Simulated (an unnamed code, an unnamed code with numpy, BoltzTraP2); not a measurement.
# Strain and the band edges of Ba2SO (invented, CuAu-ordered zincblende type)

What does a small strain do to the gap and valleys of Ba2SO (invented, CuAu-ordered zincblende type)? The cell was relaxed beforehand at this level; its volume lies 15.3 % under that of the starting entry.

Method: DFT PBE, scalar-relativistic, plane waves, PAW, in the unnamed code.

Most raw output is cut from this account.

## Step 1: Starting point

It takes space group P-4m2 (No. 115, tetragonal). Conventional cell: a = 4.560 Å, b = 4.560 Å, c = 6.472 Å, α = 90.00°, β = 90.00°, γ = 90.00°. Nearest to O lie 4 Ba at 2.63 Å. Nearest to S lie 4 Ba at 2.99 Å. Nearest to Ba lie 2 O at 2.63 Å and 2 S at 2.99 Å. Farther neighbours and most contacts between anions are not listed.

## Step 2: Tight relaxation

The runs that follow take small differences, which need a base closer to rest than an ordinary relaxation gives.

input.yaml

```yaml
crystal:
  lattice:
    - [4.5599084232, 0.0, 0.0]
    - [0.0, 4.5599084232, 0.0]
    - [0.0, 0.0, 6.4720127797]
  atoms:
    - { symbol: O, position: [0.0, 0.0, 0.0] }
    - { symbol: S, position: [0.5, 0.5, 0.5] }
    - { symbol: Ba, position: [0.0, 0.5, 0.2012506681] }
    - { symbol: Ba, position: [0.5, 0.0, 0.7987493319] }
kpoints:
  mp_grid: { grid: [6, 6, 4] }
hamiltonian:
  xc: pbe
scf:
  occupations: { method: fixed }
output:
  forces: true
  stress: true
  eigenvalues: true
relax:
  adjacent_minimum: "off"
  f_tol: 0.001
  max_steps: 60
  cell: { stress_tol: 0.01 }
```

Command:

```
$ dft run input.yaml --threads 2 --pin off --max-ram 5120MiB --backend cpu --events-out ev --progress --plain --runs-dir out
```

Run time: 32 s. Hardware: 2 threads of Arm Neoverse V2, shared host; peak memory 0.39 GiB; 64 s of CPU time.

The steps of the relaxation:

```csv
step,energy less that of the first step (eV),largest force component (eV/Å),pressure (GPa),volume (Å³)
1,0.0000,0.0050,0.00,134.57
2,0.0000,0.0117,-0.01,134.62
3,0.0000,0.0045,0.00,134.59
4,-0.0001,0.0023,0.00,134.56
5,-0.0001,0.0017,0.00,134.55
6,-0.0001,0.0003,0.00,134.56
7*,-0.0001,0.0003,0.00,134.56
```

Relaxation steps marked * repeat the geometry before them on a plane-wave basis chosen anew for their cell, so energy and pressure can jump there.

Forces are held to the 8 operations that the run works with; a distortion that breaks them can't arise in this run.

```csv
"conventional cell, symmetrised",before,after,change
a (Å),4.560,4.571,+0.2 %
b (Å),4.560,4.571,+0.2 %
c (Å),6.472,6.441,-0.5 %
volume (Å³/atom),33.64,33.64,-0.0 %
```

The relaxed structure:

```xyz
4
Lattice="4.5705 0.0000 0.0000 0.0000 4.5705 0.0000 0.0000 0.0000 6.4414" Properties=species:S:1:pos:R:3 pbc="T T T"
O     0.0000    0.0000    0.0000
S     2.2853    2.2853    3.2207
Ba    0.0000    2.2853    1.2939
Ba    2.2853    0.0000    5.1475
```

This step gave:

| Item | Value |
| --- | --- |
| free energy | -13374.6801 eV |
| pressure | 4.38e-4 GPa |
| energy per atom | -3343.6700 eV |
| volume per atom | 33.64 Å³ |
| VBM k | -0.5, -0.5, -0.5 |
| CBM k | 0, 0, 0 |
| gap on the ground-state mesh | 2.175 eV |
| direct gap on the ground-state mesh | 2.212 eV |

## Step 3: Effective masses

The curvature is taken from levels at small steps around each extremum, in 13 directions and at two step lengths.

input.yaml

```yaml
crystal:
  lattice:
    - [4.5705443287, 0.0, 0.0]
    - [0.0, 4.5705443287, 0.0]
    - [0.0, 0.0, 6.4413707008]
  atoms:
    - { symbol: O, position: [0.0, 0.0, 0.0] }
    - { symbol: S, position: [0.5, 0.5, 0.5] }
    - { symbol: Ba, position: [0.0, 0.5, 0.2008673008] }
    - { symbol: Ba, position: [0.5, 0.0, 0.7991326992] }
kpoints:
  mp_grid: { grid: [6, 6, 4] }
hamiltonian:
  xc: pbe
scf:
  occupations: { method: gaussian, width: 0.01 }
  n_extra_bands: 10
output:
  eigenvalues: true
  eigenstates:
    kpoints:
      - [0.0, 0.0, 0.0]
      - [0.005819398, 0.0, 0.0]
      - [0.0, 0.005819398, 0.0]
      - [0.0, 0.0, 0.008201408]
      - [0.004114936, 0.004114936, 0.0]
      - [0.004114936, -0.004114936, 0.0]
      - [0.004114936, 0.0, 0.005799271]
      - [0.004114936, 0.0, -0.005799271]
      [... 151 more points cut here ...]
checkpoint:
  read: start.run
  write: ck
  compress: false
  write_wavefunctions: false
  write_every: 100000
```

Run time: 29 s. Hardware: 2 threads; peak memory 0.51 GiB.

Numbers from this step:

```yaml
free_energy: -13374.6803 eV
energy_per_atom: -3343.6701 eV
gap: 2.175 eV
least_direct_gap_at_the_extrema: 2.212 eV
```

Principal masses from central differences at 0.008 and 0.03 1/Å; none where several bands meet, where no mass tensor could be fitted or where the gap at the point is too small for a parabola. Band extrema:

```csv
band,point,k1,k2,k3,valleys in the zone,degeneracy,E - E_VBM (eV),direct gap there (eV),m1 (m_e),m2 (m_e),m3 (m_e),DOS mass of one valley (m_e),conductivity mass (m_e),non-parabolicity (1/eV)
conduction,Γ,0,0,0,1,1,2.175,2.212,0.38,0.486,0.486,0.448,0.445,-
valence,"(-0.5,-0.5,0.4)",-0.5,-0.5,0.4021,2,1,0,3.384,-,-,-,-,-,-
valence,M,-0.5,-0.5,0,1,1,-9.00e-4,3.411,-,-,-,-,-,-
```

The refined gap is 2.175 eV, within a few meV of the value on the ground-state mesh. Spin–orbit coupling is left out, and with these heavy atoms it can move the edges and change the masses.

## Step 4: Strained cell: uniform, +0.5 %

Uniform scaling of the cell gives the volume potentials and the stiffness against it.

The cell differs from the one that the last finished run ended in (a 4.571 → 4.593 Å, b 4.571 → 4.593 Å, c 6.441 → 6.474 Å).

input.yaml

```yaml
crystal:
  lattice:
    - [4.5933970503, 0.0, 0.0]
    - [0.0, 4.5933970503, 0.0]
    - [0.0, 0.0, 6.4735775543]
  atoms:
    - { symbol: O, position: [0.0, 0.0, 0.0] }
    - { symbol: S, position: [0.5, 0.5, 0.5] }
    - { symbol: Ba, position: [0.0, 0.5, 0.2008673008] }
    - { symbol: Ba, position: [0.5, 0.0, 0.7991326992] }
kpoints:
  mp_grid: { grid: [6, 6, 4] }
hamiltonian:
  xc: pbe
scf:
  occupations: { method: gaussian, width: 0.01 }
  n_extra_bands: 7
output:
  forces: true
  stress: true
  eigenvalues: true
  eigenstates: { kpoints: [[0.0, 0.0, 0.0], [0.5, 0.5, -0.402104387]] }
  write_potential: true
  volumetric_format: npy
relax:
  adjacent_minimum: "off"
  f_tol: 0.002
  max_steps: 30
```

It took 20 s on 2 threads; peak memory 0.4 GiB; 40 s of CPU time.

No atom moved by 0.005 Å in the relaxation.

From the run's Fermi level; bands 1 to 16 are filled. Levels at the listed points:

```csv
k1,k2,k3,band 14 (eV),band 15 (eV),band 16 (eV),band 17 (eV),band 18 (eV),band 19 (eV)
0,0,0,-1.978,-1.119,-1.119,1.071,2.317,3.194
0.5,0.5,-0.4021,-1.617,-1.467,-1.07,2.272,2.73,2.862
```

The pressure is -0.53 GPa.

## Step 5: Strained cell: uniform, -0.5 %

The opposite sign, so that central differences cancel the even orders.

The cell differs from the one that the last finished run ended in (a 4.593 → 4.548 Å, b 4.593 → 4.548 Å, c 6.474 → 6.409 Å).

Changes to input.yaml since step 4:

```diff
@@ -2,5 +2,5 @@
   lattice:
-    - [4.5933970503, 0.0, 0.0]
-    - [0.0, 4.5933970503, 0.0]
-    - [0.0, 0.0, 6.4735775543]
+    - [4.547691607, 0.0, 0.0]
+    - [0.0, 4.547691607, 0.0]
+    - [0.0, 0.0, 6.4091638473]
   atoms:
```

Wall time 20 s (2 threads); peak memory 0.39 GiB.

No atom moved by 0.005 Å in the relaxation.

From the run's Fermi level; bands 1 to 16 are filled. Levels at the listed points:

```csv
k1,k2,k3,band 14 (eV),band 15 (eV),band 16 (eV),band 17 (eV),band 18 (eV),band 19 (eV)
0,0,0,-2.054,-1.13,-1.13,1.105,2.317,3.214
0.5,0.5,-0.4021,-1.654,-1.488,-1.105,2.321,2.729,2.863
```

The pressure is 0.57 GPa.

## Step 6: Strained cell: along x, +0.5 %

A stretch along x gives the potentials and stresses for that axis.

The cell differs from the one that the last finished run ended in (a 4.548 → 4.593 Å, b 4.548 → 4.571 Å, c 6.409 → 6.441 Å).

Changes to input.yaml since step 5:

```diff
@@ -2,5 +2,5 @@
   lattice:
-    - [4.547691607, 0.0, 0.0]
-    - [0.0, 4.547691607, 0.0]
-    - [0.0, 0.0, 6.4091638473]
+    - [4.5933970503, 0.0, 0.0]
+    - [0.0, 4.5705443287, 0.0]
+    - [0.0, 0.0, 6.4413707008]
   atoms:
```

Elapsed: 32 s, on 2 threads; peak memory 0.43 GiB.

No atom moved by 0.005 Å in the relaxation.

From the run's Fermi level; bands 1 to 16 are filled. Levels at the listed points:

```csv
k1,k2,k3,band 14 (eV),band 15 (eV),band 16 (eV),band 17 (eV),band 18 (eV),band 19 (eV)
0,0,0,-1.998,-1.127,-1.124,1.082,2.315,3.203
0.5,0.5,-0.4021,-1.626,-1.475,-1.082,2.284,2.727,2.86
```

## Step 7: Strained cell: along x, -0.5 %

The same strain reversed: the difference of the two runs gives the linear term.

The cell differs from the one that the last finished run ended in (a 4.593 → 4.548 Å).

Changes to input.yaml since step 6:

```diff
@@ -2,3 +2,3 @@
   lattice:
-    - [4.5933970503, 0.0, 0.0]
+    - [4.547691607, 0.0, 0.0]
     - [0.0, 4.5705443287, 0.0]
```

Wall time 32 s (2 threads); peak memory 0.43 GiB.

Hardly anything moved in the relaxation; the energy changed by under 0.2 meV an atom.

From the run's Fermi level; bands 1 to 16 are filled. Levels at the listed points:

```csv
k1,k2,k3,band 14 (eV),band 15 (eV),band 16 (eV),band 17 (eV),band 18 (eV),band 19 (eV)
0,0,0,-2.022,-1.124,-1.121,1.094,2.32,3.206
0.5,0.5,-0.4021,-1.633,-1.48,-1.093,2.309,2.734,2.863
```

## Step 8: Strained cell: along z, +0.5 %

A stretch along z gives the potentials and stresses for that axis.

The cell differs from the one that the last finished run ended in (a 4.548 → 4.571 Å, c 6.441 → 6.474 Å).

Changes to input.yaml since step 7:

```diff
@@ -2,5 +2,5 @@
   lattice:
-    - [4.547691607, 0.0, 0.0]
+    - [4.5705443287, 0.0, 0.0]
     - [0.0, 4.5705443287, 0.0]
-    - [0.0, 0.0, 6.4413707008]
+    - [0.0, 0.0, 6.4735775543]
   atoms:
```

It took 21 s on 2 threads; peak memory 0.39 GiB.

From the run's Fermi level; bands 1 to 16 are filled. Levels at the listed points:

```csv
k1,k2,k3,band 14 (eV),band 15 (eV),band 16 (eV),band 17 (eV),band 18 (eV),band 19 (eV)
0,0,0,-2,-1.116,-1.116,1.082,2.322,3.197
0.5,0.5,-0.4021,-1.623,-1.472,-1.082,2.297,2.738,2.866
```

## Step 9: Strained cell: along z, -0.5 %

The cell differs from the one that the last finished run ended in (c 6.474 → 6.409 Å).

Changes to input.yaml since step 8:

```diff
@@ -4,3 +4,3 @@
     - [0.0, 4.5705443287, 0.0]
-    - [0.0, 0.0, 6.4735775543]
+    - [0.0, 0.0, 6.4091638473]
   atoms:
```

The job ended after 20 s (2 threads; peak memory 0.4 GiB).

From the run's Fermi level; bands 1 to 16 are filled. Levels at the listed points:

```csv
k1,k2,k3,band 14 (eV),band 15 (eV),band 16 (eV),band 17 (eV),band 18 (eV),band 19 (eV)
0,0,0,-2.03,-1.133,-1.133,1.093,2.312,3.212
0.5,0.5,-0.4021,-1.647,-1.483,-1.093,2.296,2.723,2.86
```

## Step 10: Deformation potentials

Levels of different cells share no zero. Differences between bands need none; single edges are taken against the potential at the nuclei and a deep semicore band.

This step: DFT PBE, scalar-relativistic, plane waves, PAW (unnamed code with numpy post-processing).

Numbers from this step:

```
modulus for uniform scaling (Voigt)     : 36.5 GPa
conduction volume potential             : 1.192 eV, from the deepest semicore band
valence volume potential                : 3.489 eV, from the deepest semicore band
longitudinal constants                  : 50.9, 50.9, 37.3 GPa, along x, y and z of the run's Cartesian frame, ions relaxed
effective acoustic potentials           : 1.19, 3.33 eV, electrons and holes, as the scattering model takes them: the volume part, with a shear part where a uniaxial potential or b and d were obtained; below cubic symmetry the r.m.s. over the strain directions that were run, each counted once
bulk modulus                            : 36.1 GPa
volume deformation potential of the gap : -2.297 eV, dE_gap/dlnV
pressure coefficient of the gap         : 62.4 meV/GPa
```

Central differences at +-0.005; hydro per unit volume strain; mean over a degenerate set; potential at the nuclei: smooth potential under a Gaussian of 0.2 Å, mean over atoms; neither reference gives absolute potentials. Deformation, by row:

```csv
strain,band,point,kx (Å⁻¹),ky (Å⁻¹),kz (Å⁻¹),"dE/d(strain), from the electrostatic potential at the nuclei (eV)",the same from the deepest semicore band (eV),lowest branch less the mean (eV),highest branch less the mean (eV)
hydro,conduction,Γ,0,0,0,0.026,1.192,-,-
hydro,valence,"(-0.5,-0.5,0.4)",-0.687,-0.687,-0.392,2.323,3.489,-,-
xx,conduction,Γ,0,0,0,0.435,1.665,-,-
xx,valence,"(-0.5,-0.5,0.4)",-0.687,-0.687,-0.392,2.805,4.035,-,-
zz,conduction,Γ,0,0,0,-0.828,0.26,-,-
zz,valence,"(-0.5,-0.5,0.4)",-0.687,-0.687,-0.392,1.341,2.428,-,-
```

One per cent more volume, by uniform scaling, moves the gap of 2.18 eV by -23 meV.

## Step 11: Results

```yaml
modulus_for_uniform_scaling_voigt: 36.5 GPa
conduction_volume_potential: 1.192 eV, from the deepest semicore band
valence_volume_potential: 3.489 eV, from the deepest semicore band
longitudinal_constants: 50.9, 50.9, 37.3 GPa, along x, y and z of the run's Cartesian frame, ions relaxed
effective_acoustic_potentials: 1.19, 3.33 eV, electrons and holes, as the scattering model takes them: the volume part, with a shear part where a uniaxial potential or b and d were obtained; below cubic symmetry the r.m.s. over the strain directions that were run, each counted once
bulk_modulus: 36.1 GPa
volume_deformation_potential_of_the_gap: -2.297 eV, dE_gap/dlnV
pressure_coefficient_of_the_gap: 62.4 meV/GPa
```

**Reading.** The gap changes by -2.30 eV per unit of uniform volume strain, and by 62 meV per GPa of hydrostatic pressure. Uniform shrinking of the cell opens the gap. Differences between bands need no reference. Shifts of a single edge depend on the reference, and neither one used here is absolute. Spin–orbit coupling is left out, which can shift and split bands of the heavier elements. The structure was built on a prototype and is not known to exist; its stability against other structures was not tested. Heavy hole masses rest on level differences of a few meV, which the changing plane-wave count disturbs at this cutoff; they can be off by a quarter.

[Launcher and loader lines and one remark on files are left out of these logs.]

[Logs are printed without paths, hosts, clocks, repeated set-up lines and the standing remarks that a program may print on its own settings, such as how far it seeks lower states.]

[Hosts, paths, dates, database ids (printed as entryN), source tags and the programs' standing remarks are cut or masked in the printed files.]
